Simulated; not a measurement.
System: Hf2CO2 (MXene monolayer).

The cell holds 5 atoms: 1 C, 2 Hf and 2 O. Cell: a = 3.261 Å, b = 3.261 Å, c = 32.500 Å, α = 90.0°, β = 90.0°, γ = 120.0°. Vacuum lies along c.

```
C Hf O
1.0
     3.26080    0.00000    0.00000
    -1.63040    2.82393    0.00000
     0.00000    0.00000   32.50000
C Hf O
1 2 2
Direct
  0.00000 0.00000 0.50000
  0.33333 0.66667 0.54234
  0.66667 0.33333 0.45766
  0.66667 0.33333 0.57123
  0.33333 0.66667 0.42877
```

The structure was relaxed with PBE-D3(BJ). At the settings of the band run the largest force is still 0.06 eV/Å. The runs that relaxed it are not among those shown. Spin-orbit coupling is left out unless a run names it.

Gaps computed with an electronic-structure code without a self-energy: PBE 0.96 eV, PBE+SOC 0.93 eV and HSE06 1.73 eV.

Q: Estimate the G0W0@PBE gap with 6×6×1 mesh, 240 empty bands, screening to 50 eV, PAW set soft_1 files.

About 1.74 eV: on its mesh the run moves the gap from 0.96 eV by +0.78 eV. Among the scalar-relativistic levels given, HSE06 is nearest (−0.01 eV). Spin-orbit coupling is not in that value; its −0.03 eV at the PBE level would bring it to about 1.71 eV. Bands and cutoff are finite, so the gap is not at the basis limit. The miss can reach some tenths of an eV and take either sign; the mesh is an error of its own. The mesh in the plane is coarse for a sheet; gap and any exciton binding can still move on denser ones. The many-body steps are scalar-relativistic: spin-orbit coupling is not in them.

Wall times in the study that this comes from, which may hold more runs than are used here (Hf2CO2, cutoff 420 eV), on shared hosts:

| run | level | atoms | k-mesh | empty bands | screening cutoff | frequencies | hardware | wall time |
| --- | --- | --- | --- | --- | --- | --- | --- | --- |
| SCF and bands | PBE | 5 | 6×6×1 | – | – | – | 8 threads of Arm Neoverse V1 | 4.5 s |
| G0W0 | PBE | 5 | 6×6×1 | 240 | 50 eV | contour deformation | 8 threads of Arm Neoverse V1 | 40 s |
| SCF and bands | HSE06 | 5 | 6×6×1 | – | – | – | 8 threads of Arm Neoverse V1 | 43 s |
| SCF and bands | PBE, spin-orbit | 5 | 6×6×1 | – | – | – | 8 threads of Arm Neoverse V1 | 14 s |
| G0W0 | PBE | 5 | 6×6×1 | 100 | 28 eV | contour deformation | 8 threads of Arm Neoverse V1 | 17 s |
| cell relaxation | PBE-D3(BJ) | 10 | 9×9×1 | – | – | – | 8 threads of Arm Neoverse V1 | 89 s |
| SCF and bands | PBE | 10 | 6×6×1 | – | – | – | 8 threads of Arm Neoverse V1 | 9.4 s |
| SCF | PBE | 10 | 12×12×1 | – | – | – | 8 threads of Arm Neoverse V1 | 16 s |
| G0W0 | PBE | 10 | 6×6×1 | 338 | 50 eV | contour deformation | 8 threads of Arm Neoverse V1 | 2.8 min |
| SCF and bands | HSE06 | 10 | 6×6×1 | – | – | – | 8 threads of Arm Neoverse V1 | 1.9 min |
| SCF and bands | PBE, spin-orbit | 10 | 6×6×1 | – | – | – | 8 threads of Arm Neoverse V1 | 57 s |
| G0W0 | PBE | 10 | 6×6×1 | 141 | 28 eV | contour deformation | 8 threads of Arm Neoverse V1 | 67 s |
| cell relaxation | PBE-D3(BJ) | 5 | 9×9×1 | – | – | – | 4 threads of Arm Neoverse V2 | 21 s |

[Paths, hosts, dates, memory and timing lines, banners, echoed tables and standing remarks are left out of the program output.]

[Logs are printed without paths, hosts, clocks, repeated set-up lines and the standing remarks that a program may print on its own settings, such as how far it seeks lower states.]

[Runs of the session that timed out or met a known fault of the program may be left out.]

[Cells called generated may have been cut or substituted from an entry of the Crystallography Open Database or the Materials Project.]

[Hosts, paths, dates, database ids (printed as entryN), source tags and the programs' standing remarks are cut or masked in the printed files.]
